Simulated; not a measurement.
# Pd in Cu(111), 2x2: scattering by a point defect, part 2 of 3

Aim: the resistance that Pd in Cu(111), 2x2 adds to the host.

unnamed code; plane-wave DFT, PBE, PAW files; ballistic transport by layer matching (Landauer), zero bias; PAW set soft_1 (the session's first sound run).

So far, resistivity per at.% scaled from this dense plane, with the factor 3/4 for isotropic scattering (µΩ cm): step 3 (resistance at ideal sites) 0.798.

### 4. Relaxing the neighbours

The neighbours of the defect are let go while the lead's layers stay on their sites, since a lead must repeat to 0.01 Å.

This step: plane-wave DFT, PBE, PAW files; relaxation with the lead's layers held; PAW set soft_1.

File input.yaml:

```yaml
crystal:
  lattice:
    - [5.1123254594, 0.0, 0.0]
    - [-2.5561627297, 4.4274037203, 0.0]
    - [-1.2780813649, 0.73790062, 22.9580794202]
  atoms:
    - { symbol: Cu, position: [0.0075757576, 0.9924242424, 0.0454545455] }
    - { symbol: Cu, position: [0.0075757576, 0.4924242424, 0.0454545455] }
    - { symbol: Cu, position: [0.5075757576, 0.9924242424, 0.0454545455] }
    - { symbol: Cu, position: [0.5075757576, 0.4924242424, 0.0454545455] }
    - { symbol: Cu, position: [0.1893939394, 0.3106060606, 0.1363636364] }
    - { symbol: Cu, position: [0.1893939394, 0.8106060606, 0.1363636364] }
    - { symbol: Cu, position: [0.6893939394, 0.3106060606, 0.1363636364] }
    - { symbol: Cu, position: [0.6893939394, 0.8106060606, 0.1363636364] }
    - { symbol: Cu, position: [0.3712121212, 0.1287878788, 0.2272727273] }
    - { symbol: Cu, position: [0.3712121212, 0.6287878788, 0.2272727273] }
    - { symbol: Cu, position: [0.8712121212, 0.1287878788, 0.2272727273] }
    - { symbol: Cu, position: [0.8712121212, 0.6287878788, 0.2272727273] }
    - { symbol: Cu, position: [0.053030303, 0.946969697, 0.3181818182] }
    - { symbol: Cu, position: [0.053030303, 0.446969697, 0.3181818182] }
    - { symbol: Cu, position: [0.553030303, 0.946969697, 0.3181818182] }
    - { symbol: Cu, position: [0.553030303, 0.446969697, 0.3181818182] }
    - { symbol: Cu, position: [0.2348484848, 0.2651515152, 0.4090909091] }
    - { symbol: Cu, position: [0.2348484848, 0.7651515152, 0.4090909091] }
    - { symbol: Cu, position: [0.7348484848, 0.2651515152, 0.4090909091] }
    - { symbol: Cu, position: [0.7348484848, 0.7651515152, 0.4090909091] }
    - { symbol: Pd, position: [0.4166666667, 0.0833333333, 0.5] }
    - { symbol: Cu, position: [0.4166666667, 0.5833333333, 0.5] }
    - { symbol: Cu, position: [0.9166666667, 0.0833333333, 0.5] }
    - { symbol: Cu, position: [0.9166666667, 0.5833333333, 0.5] }
    - { symbol: Cu, position: [0.0984848485, 0.9015151515, 0.5909090909] }
    - { symbol: Cu, position: [0.0984848485, 0.4015151515, 0.5909090909] }
    - { symbol: Cu, position: [0.5984848485, 0.9015151515, 0.5909090909] }
    - { symbol: Cu, position: [0.5984848485, 0.4015151515, 0.5909090909] }
    - { symbol: Cu, position: [0.2803030303, 0.2196969697, 0.6818181818] }
    - { symbol: Cu, position: [0.2803030303, 0.7196969697, 0.6818181818] }
    - { symbol: Cu, position: [0.7803030303, 0.2196969697, 0.6818181818] }
    - { symbol: Cu, position: [0.7803030303, 0.7196969697, 0.6818181818] }
    - { symbol: Cu, position: [0.4621212121, 0.0378787879, 0.7727272727] }
    - { symbol: Cu, position: [0.4621212121, 0.5378787879, 0.7727272727] }
    - { symbol: Cu, position: [0.9621212121, 0.0378787879, 0.7727272727] }
    - { symbol: Cu, position: [0.9621212121, 0.5378787879, 0.7727272727] }
    - { symbol: Cu, position: [0.1439393939, 0.8560606061, 0.8636363636] }
    - { symbol: Cu, position: [0.1439393939, 0.3560606061, 0.8636363636] }
    - { symbol: Cu, position: [0.6439393939, 0.8560606061, 0.8636363636] }
    - { symbol: Cu, position: [0.6439393939, 0.3560606061, 0.8636363636] }
    - { symbol: Cu, position: [0.3257575758, 0.1742424242, 0.9545454545] }
    - { symbol: Cu, position: [0.3257575758, 0.6742424242, 0.9545454545] }
    - { symbol: Cu, position: [0.8257575758, 0.1742424242, 0.9545454545] }
    - { symbol: Cu, position: [0.8257575758, 0.6742424242, 0.9545454545] }
kpoints:
  mp_grid: { grid: [5, 5, 1] }
hamiltonian:
  xc: pbe
  pseudopotentials: { kind: paw, paw: { folder: soft_1 } }
scf:
  occupations: { method: fermi_dirac, width: 0.1 }
relax:
  f_tol: 0.03
  max_steps: 40
  constraints:
    - { sites: [0, 1, 2, 3, 4, 5, 6, 7, 8, 9, 10, 11, 32, 33, 34, 35, 36, 37, 38, 39, 40, 41, 42, 43] }
```

On the command line:

```bash
$ dft run input.yaml --threads 4 --pin off --max-ram 15360MiB --backend cpu --events-out ev --progress --plain --runs-dir out
```

Numbers of over 12 decimals in the logs are rounded to 6 here.

Output:

```text
[...]
Crystal: 44 atoms, lattice volume = 519.641 Å³
Basis set: ecut = 420 eV, 10219 PW (Γ), exchange–correlation on 72×72×320 points (8 copies of the dense FFT grid, shifted against one another)
Bands: 501, of which v1, the nominal top of the filled ones, is band 418 counted from 1 (417 counted from 0)
Symmetry: 4 space group operations
[...]
k-points: 9 of 25
[...]
SCF iter   1: F=—  HF=-291917.565931 eV  |F-HF|=—  |Δ(HF+E_count)|=         —  Δρ=3.05e-1  dr2=1.95e3  ethr=3.10e-3  ⟨swp⟩=4.8  Hψ=13376  notcnv=0  defer=15
[...]
SCF iter  14: F=-291855.993664 eV  HF=-291855.993668 eV  |F-HF|=3.85e-6  |Δ(HF+E_count)|=   2.39e-6  Δρ=1.73e-5  dr2=4.61e-6  ethr=2.69e-9  ⟨swp⟩=3.0  Hψ=10606  notcnv=0
SCF 1 converged in 14 iterations: F = -291855.993664 eV  dr2 = 4.61e-6
[...]
relax step   1: F+E_penalty+E_count = -291855.99366378 eV  Δ(F+E_penalty+E_count) = +0.000e0 eV  max|allowed force component| = 3.343e-1 eV/Å  Δτ_max = 0.0000 Å  (14 SCF iters, dr2 threshold 2.25e-5 eV, accepted)
[...]
iter 1 solved again at ethr=1.62e-6 eV; its pass at ethr=3.10e-3 eV (dr2=1.35e-2 eV) is discarded
[...]
SCF iter   7: F=-291856.033675 eV  HF=-291856.033678 eV  |F-HF|=2.85e-6  |Δ(HF+E_count)|=   1.10e-7  Δρ=1.95e-5  dr2=2.27e-6  ethr=8.36e-10  ⟨swp⟩=3.0  Hψ=9043  notcnv=0
SCF 2 converged in 7 iterations: F = -291856.033675 eV  dr2 = 2.27e-6
relax step   2: F+E_penalty+E_count = -291856.03367500 eV  Δ(F+E_penalty+E_count) = -4.001e-2 eV  max|allowed force component| = 1.739e-1 eV/Å  Δτ_max = 0.0227 Å  (7 SCF iters, dr2 threshold 6.98e-6 eV, accepted)
SCF iter   1: F=—  HF=-291856.054131 eV  |F-HF|=—  |Δ(HF+E_count)|=         —  Δρ=2.23e-3  dr2=1.51e-2  ethr=1.64e-5  ⟨swp⟩=5.0  Hψ=10462  notcnv=0  defer=555
[...]
SCF iter   9: F=-291856.048883 eV  HF=-291856.048883 eV  |F-HF|=2.77e-7  |Δ(HF+E_count)|=   1.23e-7  Δρ=2.91e-6  dr2=2.89e-7  ethr=2.26e-10  ⟨swp⟩=3.0  Hψ=10189  notcnv=0
SCF 3 converged in 9 iterations: F = -291856.048883 eV  dr2 = 2.89e-7
relax step   3: F+E_penalty+E_count = -291856.04888318 eV  Δ(F+E_penalty+E_count) = -1.521e-2 eV  max|allowed force component| = 1.714e-2 eV/Å  Δτ_max = 0.0248 Å  (9 SCF iters, dr2 threshold 1.89e-6 eV, accepted)
[...]
SCF iter   6: F=-291856.048883 eV  HF=-291856.048883 eV  |F-HF|=5.82e-11  |Δ(HF+E_count)|=    0.00e0  Δρ=1.33e-7  dr2=9.80e-11  ethr=1.00e-12  ⟨swp⟩=1.0  Hψ=8499  notcnv=0
SCF 4 converged in 6 iterations: F = -291856.048883 eV  dr2 = 9.80e-11
relax step   4: F+E_penalty+E_count = -291856.04888344 eV  Δ(F+E_penalty+E_count) = -2.679e-7 eV  max|allowed force component| = 1.714e-2 eV/Å  Δτ_max = 0.0000 Å  (6 SCF iters, accepted)
SCF converged after 6 iterations
Free energy (F): -291856.048883 eV
[...]
Internal energy: -291855.492632 eV  (E = F + TS)
E sigma→0 (E₀):  -291855.770758 eV
Entropy (-TS):   -0.556251 eV (-12.642 meV/atom)
Fermi energy:    16.528521 eV
[...]
--- Forces (eV/Å), atoms counted from 1 ---
  atom   1  Cu    -0.00148337    -0.00088478    -0.00121720
  atom   2  Cu     0.00004347    -0.00002510     0.00504311
  atom   3  Cu     0.00199229    -0.00115025    -0.00455177
  atom   4  Cu     0.00002456     0.00172703    -0.00121720
  atom   5  Cu     0.00229852    -0.00132705    -0.00683714
  atom   6  Cu     0.00177179     0.00406725    -0.00303569
  atom   7  Cu    -0.00263645    -0.00356804    -0.00303569
  atom   8  Cu    -0.00173756     0.00100318     0.00042335
  atom   9  Cu    -0.00217597     0.00125630    -0.04504941
  atom  10  Cu     0.00291744     0.00093250    -0.08099759
  atom  11  Cu     0.00065115    -0.00299282    -0.08099759
  atom  12  Cu    -0.00310597     0.00179323    -0.08480757
  atom  13  Cu    -0.00217463    -0.00135014     0.00189996
  atom  14  Cu     0.00026840    -0.00015496    -0.00574713
  atom  15  Cu     0.00208956    -0.00120641     0.00121509
  atom  16  Cu     0.00008194     0.00255836     0.00189996
  atom  17  Cu    -0.00042596     0.00024593    -0.00630855
  atom  18  Cu     0.00005229    -0.00097688    -0.00658990
  atom  19  Cu     0.00087215     0.00044315    -0.00658990
  atom  20  Cu    -0.00070891     0.00040929     0.01714323
  atom  21  Pd     0.00000000    -0.00000000     0.00000000
  atom  22  Cu     0.00000000     0.00000000     0.00000000
  atom  23  Cu     0.00000000     0.00000000     0.00000000
  atom  24  Cu     0.00000000     0.00000000     0.00000000
  atom  25  Cu    -0.00087215    -0.00044315     0.00658990
  atom  26  Cu     0.00070891    -0.00040929    -0.01714323
  atom  27  Cu     0.00042596    -0.00024593     0.00630855
  atom  28  Cu    -0.00005229     0.00097688     0.00658990
  atom  29  Cu    -0.00208956     0.00120641    -0.00121509
  atom  30  Cu    -0.00008194    -0.00255836    -0.00189996
  atom  31  Cu     0.00217463     0.00135014    -0.00189996
  atom  32  Cu    -0.00026840     0.00015496     0.00574713
  atom  33  Cu     0.00217597    -0.00125630     0.04504941
  atom  34  Cu    -0.00291744    -0.00093250     0.08099759
  atom  35  Cu    -0.00065115     0.00299282     0.08099759
  atom  36  Cu     0.00310597    -0.00179323     0.08480757
  atom  37  Cu     0.00263645     0.00356804     0.00303569
  atom  38  Cu     0.00173756    -0.00100318    -0.00042335
  atom  39  Cu    -0.00229852     0.00132705     0.00683714
  atom  40  Cu    -0.00177179    -0.00406725     0.00303569
  atom  41  Cu    -0.00199229     0.00115025     0.00455177
  atom  42  Cu    -0.00002456    -0.00172703     0.00121720
  atom  43  Cu     0.00148337     0.00088478     0.00121720
  atom  44  Cu    -0.00004347     0.00002510    -0.00504311
  max |Σ_I F_I| component: 3.82e-17 eV/Å
--- Relaxed structure (4 steps of the walk, 4 accepted, 0 SCFs on fresh bases) ---
  F+E_penalty+E_count = -291856.04888344 eV   max|allowed force component| = 1.714e-2 eV/Å
  atoms:
    - { symbol: Cu, position: [0.00757576, 0.992424, 0.0454545455] }
    - { symbol: Cu, position: [0.00757576, 0.492424, 0.045455] }
    - { symbol: Cu, position: [0.507576, 0.992424, 0.0454545455] }
    - { symbol: Cu, position: [0.507576, 0.492424, 0.0454545455] }
    - { symbol: Cu, position: [0.189394, 0.310606, 0.136364] }
    - { symbol: Cu, position: [0.189394, 0.810606, 0.1363636364] }
    - { symbol: Cu, position: [0.689394, 0.310606, 0.1363636364] }
    - { symbol: Cu, position: [0.689394, 0.810606, 0.136364] }
    - { symbol: Cu, position: [0.371212, 0.128788, 0.2272727273] }
    - { symbol: Cu, position: [0.371212, 0.628788, 0.2272727273] }
    - { symbol: Cu, position: [0.871212, 0.128788, 0.2272727273] }
    - { symbol: Cu, position: [0.871212, 0.628788, 0.2272727273] }
    - { symbol: Cu, position: [0.052233, 0.946748, 0.317414] }
    - { symbol: Cu, position: [0.052843, 0.447157, 0.317150] }
    - { symbol: Cu, position: [0.553182, 0.946818, 0.317389] }
    - { symbol: Cu, position: [0.553252, 0.447767, 0.317414] }
    - { symbol: Cu, position: [0.233022, 0.266978, 0.407108] }
    - { symbol: Cu, position: [0.232967, 0.762494, 0.407102] }
    - { symbol: Cu, position: [0.737506, 0.267033, 0.407102] }
    - { symbol: Cu, position: [0.734671, 0.765329, 0.408529] }
    - { symbol: Pd, position: [0.416667, 0.083333, 0.5] }
    - { symbol: Cu, position: [0.416667, 0.583333, 0.5] }
    - { symbol: Cu, position: [0.916667, 0.083333, 0.5] }
    - { symbol: Cu, position: [0.916667, 0.583333, 0.5] }
    - { symbol: Cu, position: [0.095827, 0.899634, 0.592898] }
    - { symbol: Cu, position: [0.098662, 0.401338, 0.591471] }
    - { symbol: Cu, position: [0.600312, 0.899688, 0.592892] }
    - { symbol: Cu, position: [0.600366, 0.404173, 0.592898] }
    - { symbol: Cu, position: [0.280151, 0.219849, 0.682611] }
    - { symbol: Cu, position: [0.280082, 0.718899, 0.682586] }
    - { symbol: Cu, position: [0.781101, 0.219918, 0.682586] }
    - { symbol: Cu, position: [0.780490, 0.719510, 0.682850] }
    - { symbol: Cu, position: [0.462121, 0.037879, 0.7727272727] }
    - { symbol: Cu, position: [0.462121, 0.537879, 0.772727] }
    - { symbol: Cu, position: [0.962121, 0.037879, 0.772727] }
    - { symbol: Cu, position: [0.962121, 0.537879, 0.772727] }
    - { symbol: Cu, position: [0.143939, 0.856061, 0.8636363636] }
    - { symbol: Cu, position: [0.143939, 0.356061, 0.8636363636] }
    - { symbol: Cu, position: [0.643939, 0.856061, 0.8636363636] }
    - { symbol: Cu, position: [0.643939, 0.356061, 0.8636363636] }
    - { symbol: Cu, position: [0.325758, 0.174242, 0.9545454545] }
    - { symbol: Cu, position: [0.325758, 0.674242, 0.954545] }
    - { symbol: Cu, position: [0.825758, 0.174242, 0.954545] }
    - { symbol: Cu, position: [0.825758, 0.674242, 0.954545] }
```

It took 4.2 min on 4 threads of Arm Neoverse V1, shared host; peak memory 5.4 GiB; 16 min of CPU time.

The steps of the relaxation:

```csv
step,energy less that of the first step (eV),largest force component (eV/Å)
1,0.0000,0.3343
2,-0.0400,0.1739
3,-0.0552,0.0171
4,-0.0552,0.0171
```

The run keeps the 4 symmetry operations that it works with, so distortions that break them were not tested.

The atoms that moved most (Å):

```csv
atom,dx,dy,dz,length
Cu25,-0.011,-0.007,0.046,0.048
Cu28,0.000,0.013,0.046,0.048
Cu18,0.000,-0.013,-0.046,0.048
Cu19,0.011,0.007,-0.046,0.048
Cu27,0.011,-0.007,0.046,0.047
Cu17,-0.011,0.007,-0.046,0.047
Cu32,0.000,0.000,0.024,0.024
Cu14,0.000,0.000,-0.024,0.024
```

This step gave:

| Property | Result |
| --- | --- |
| free energy | -291856.0489 eV |
| energy at zero smearing | -291855.7708 eV |

The largest force component on a free atom ends at 0.017 eV/Å, under the tolerance of 0.03, after 4 steps.

[end of part 2 of 3]

[Logs are printed without paths, hosts, clocks, repeated set-up lines and the standing remarks that a program may print on its own settings, such as how far it seeks lower states.]

[Hosts, paths, dates, database ids (printed as entryN), source tags and the programs' standing remarks are cut or masked in the printed files.]
